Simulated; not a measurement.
# What ScAs (model cell, started as CsCl type) distorts into, part 3 of 3

Aim: this structure of ScAs (model cell, started as CsCl type) is to be tested for unstable modes, and one is followed downhill.

DFT PBE, scalar-relativistic, plane waves, PAW; PAW set soft_1.

So far. Step 5 (Energy along the mode, all amplitudes (two of the runs …): The lowest of the steps tried is at 0.32 Å, 28.0 meV/atom below the parent; the bottom of the well need not coincide with a step. Step 7 (The new phase in its own primitive cell): The largest force component left is 0.27 meV/Å and the pressure is 0.000 GPa, within the tolerances set. The cell now holds 19.81 Å³/atom. The relaxed cell has a, b, c = 6.981, 3.566, 3.184 Å (conventional setting).

The structure was built from a prototype and need not be the compound's stable phase.

## (8) Modes of the new phase, k-mesh 6×12×14

A relaxed structure may still be a saddle point, so its zone-centre modes are computed. No field response is asked, since the mesh shows no gap.

Contents of input.yaml:

```yaml
crystal:
  lattice:
    - [6.9812012644, 0.0, 0.0]
    - [0.0, 3.5662368495, 0.0]
    - [0.0, 0.0, 3.1835353718]
  atoms:
    - { symbol: Sc, position: [0.75, 0.0, 0.8626175663] }
    - { symbol: Sc, position: [0.25, 0.0, 0.1373824337] }
    - { symbol: As, position: [0.5, 0.5, 0.5] }
    - { symbol: As, position: [0.0, 0.5, 0.5] }
kpoints:
  mp_grid: { grid: [6, 12, 14] }
hamiltonian:
  xc: pbe
  pseudopotentials: { kind: paw, paw: { folder: soft_1 } }
scf:
  occupations: { method: methfessel_paxton, width: 0.2 }
output:
  eigenvalues: true
phonons:
  method: dfpt
```

The run is started by

```sh
dft run input.yaml --threads 4 --pin off --max-ram 10240MiB --backend cpu --events-out ev --progress --plain --runs-dir out
```

Numbers of over 12 decimals in the logs are rounded to 6 here.

Log:

```text
zone centre: on kpoints.mp_grid the ground state, and the responses unless they are solved on pairs of k-points, stand on 308 of the mesh's 1008 k-points, reduced under 2 symmetry operations, with k and −k counted as one. Each operation leaves every solved displacement unchanged or reverses it
[...]
Crystal: 4 atoms, lattice volume = 79.259 Å³
Basis set: ecut = 420 eV, 1515 PW (Γ), exchange–correlation on 96×48×48 points (8 copies of the dense FFT grid, shifted against one another)
Bands: 32, of which v1, the nominal top of the filled ones, is band 26 counted from 1 (25 counted from 0)
Symmetry: 8 space group operations
k-points: 308 of 1008 (irreducible under 2 space group operations, time reversal used)
[...]
SCF iter   1: F=—  HF=-13988.642139 eV  |F-HF|=—  |Δ(HF+E_count)|=         —  Δρ=5.55e-2  dr2=4.17e0  ethr=3.10e-3  ⟨swp⟩=5.1  Hψ=32136  notcnv=0
[...]
SCF iter  12: F=-13987.706847 eV  HF=-13987.706847 eV  |F-HF|=5.46e-12  |Δ(HF+E_count)|=  1.82e-12  S|Δr|=    0.00e0  Δρ=5.09e-8  dr2=2.95e-12  ethr=1.00e-12  ⟨swp⟩=6.1  Hψ=40692  notcnv=0
SCF 1 converged in 12 iterations: F = -13987.706847 eV  dr2 = 2.95e-12
[...]
DFPT response loops at Γ: preconditioner auto → Kerker (q_TF=auto, 2.543 Å⁻¹) (partly filled bands, converged f_vac=0.000); β = 1.00, the filter's whole step (`scf.mixing.beta` (0.50) is not read by the response loops under this deck's `scf.mixing.preconditioner`; to damp them name `kerker` or `kerker_dos`, under which they read `scf.mixing.beta`, and type it under 1.00, their step now; both keys bind the ground state too); Broyden in place of MSR1
SCF converged after 12 iterations
[...]
Free energy (F): -13987.706847 eV
[...]
Internal energy: -13987.706576 eV  (E = F + TS)
E sigma→0 (E₀):  -13987.706779 eV
Entropy (-TS):   -0.000271 eV (-0.068 meV/atom)
Fermi energy:    11.719943 eV
[...]
--- Band table (eV; the first three rows and the last of 308) ---
  k-point 0: bands = [... 22 lower, 10.8521, 10.9526, 11.1070, 11.3434, 11.4066, 12.8401, 13.6478, 13.7179, ... 2 higher]
  k-point 1: bands = [... 22 lower, 10.6480, 11.0078, 11.0876, 11.3889, 11.4599, 12.2850, 13.6506, 13.7092, ... 2 higher]
  k-point 2: bands = [... 22 lower, 10.2199, 11.0308, 11.1348, 11.2491, 11.3735, 11.7390, 13.3536, 13.6530, ... 2 higher]
  k-point 307: bands = [... 22 lower, 7.9989, 7.9989, 9.4980, 9.4980, 12.1067, 12.1067, 13.8277, 13.8277, ... 2 higher]
--- Phonons (Γ-DFPT): 6 representative perturbations + reference, on 308 of 1008 k-points (Σ response iterations 18) ---
  k mesh reduced under 2 symmetry operations, with k and −k counted as one. Each operation leaves every solved displacement unchanged or reverses it
  ASR residual: 2.211e-5 → 0.000e0 eV/Å²; symmetrization residual: 1.962e-6 eV/Å²
  ASR residual per site (eV/Å²): 8.94e-6 8.94e-6 2.21e-5 2.21e-5
  Γ frequencies (cm⁻¹): -38.78 0.00 0.00 0.00 99.92 120.85 121.30 131.65 190.90 206.99 214.46 218.06
  non-analytic LO–TO correction: not included (Born effective charges unavailable; polar crystals: no LO–TO splitting at Γ)
```

It took 1.9 min on 4 threads of Arm Neoverse V2, shared host; peak memory 2.8 GiB.

This step gave:

```yaml
sum_rule_residual_before_enforcement: 2.21e-5 eV/Å²
point_group: mmm
highest_optical_mode_at_the_zone_centre_no_lo_to_term: 218.1 cm⁻¹
lowest_optical_zone_centre_mode: -38.78 cm⁻¹
```

Patterns of degenerate modes are one choice out of their space. The modes at Γ (shares of kinetic energy by element, %) (negative means imaginary):

| mode | frequency (cm⁻¹) | symmetry | Sc % | As % |
| --- | --- | --- | --- | --- |
| 1 | -38.8 | B3u | 8 | 92 |
| 2 | 0.0 | acoustic | 38 | 62 |
| 3 | 0.0 | acoustic | 37 | 63 |
| 4 | 0.0 | acoustic | 38 | 62 |
| 5 | 99.9 | Au | 0 | 100 |
| 6 | 120.8 | B1u | 37 | 63 |
| 7 | 121.3 | Ag | 100 | 0 |
| 8 | 131.7 | B3g | 100 | 0 |
| 9 | 190.9 | B2u | 62 | 38 |
| 10 | 207.0 | B3u | 54 | 46 |
| 11 | 214.5 | B1u | 26 | 74 |
| 12 | 218.1 | B2g | 100 | 0 |

Displacements in mode 1 (-38.8 cm⁻¹), the largest set to 1:
```
Sc1 -0.40  0.00  0.00
Sc2 -0.40  0.00  0.00
As3  0.24  0.00 -1.00
As4  0.24  0.00  1.00
```

Displacements in mode 9 (190.9 cm⁻¹), the largest set to 1:
```
Sc1  0.00  1.00  0.00
Sc2  0.00  1.00  0.00
As3  0.00 -0.60  0.00
As4  0.00 -0.60  0.00
```

Before it was imposed, the acoustic sum rule was missed by 2.2e-5 eV/Å². Small misses are needed for a sound result but don't prove that mesh and cutoff are converged. The lowest optical mode is imaginary, 38.8i cm⁻¹, so the energy falls along it.

## (9) What came out

```
unstable mode of the parent                                                      : q = (0, 0, -0.5), 139i cm⁻¹
depth at the lowest point sampled                                                : 28.0 meV/atom
largest atomic shift at that point                                               : 0.32 Å
space group reached (within 0.01 Å)                                              : Pmma
energy gained over the parent (first relaxation, on the mesh of the frozen mode) : 58.1 meV/atom
volume per atom, phase reached                                                   : 19.8 Å³
lowest optical zone-centre mode, phase reached                                   : -38.8 cm⁻¹
highest optical mode at the zone centre (no LO-TO term), phase reached           : 218 cm⁻¹
```

What this shows: Along this mode the structure falls into Pmma, 58.1 meV/atom below the parent. At the parent's cell the well is 28.03 meV/atom deep on the steps tried, with its lowest point at a shift of 0.32 Å. Relaxing atoms and cell changes the gain by +30.09 meV/atom against the lowest step (energies at zero smearing). The new phase still has an imaginary mode at the zone centre of its cell, so it is a saddle point on the way to a lower structure. Of the 4 patterns followed to their end from this parent, this one ends 262 meV/atom above the lowest, P6_3/mmc. Each path keeps the symmetry of its pattern, so a lower phase may lie along a pattern not tried. With no gap, or one that is small against the smearing, the frequencies hang on the k mesh and the smearing, most of all near Kohn anomalies. The starting cell was built on a prototype and not taken from a measurement, so the phase need not exist.

[Logs are printed without paths, hosts, clocks, repeated set-up lines and the standing remarks that a program may print on its own settings, such as how far it seeks lower states.]

[Hosts, paths, dates, database ids (printed as entryN), source tags and the programs' standing remarks are cut or masked in the printed files.]
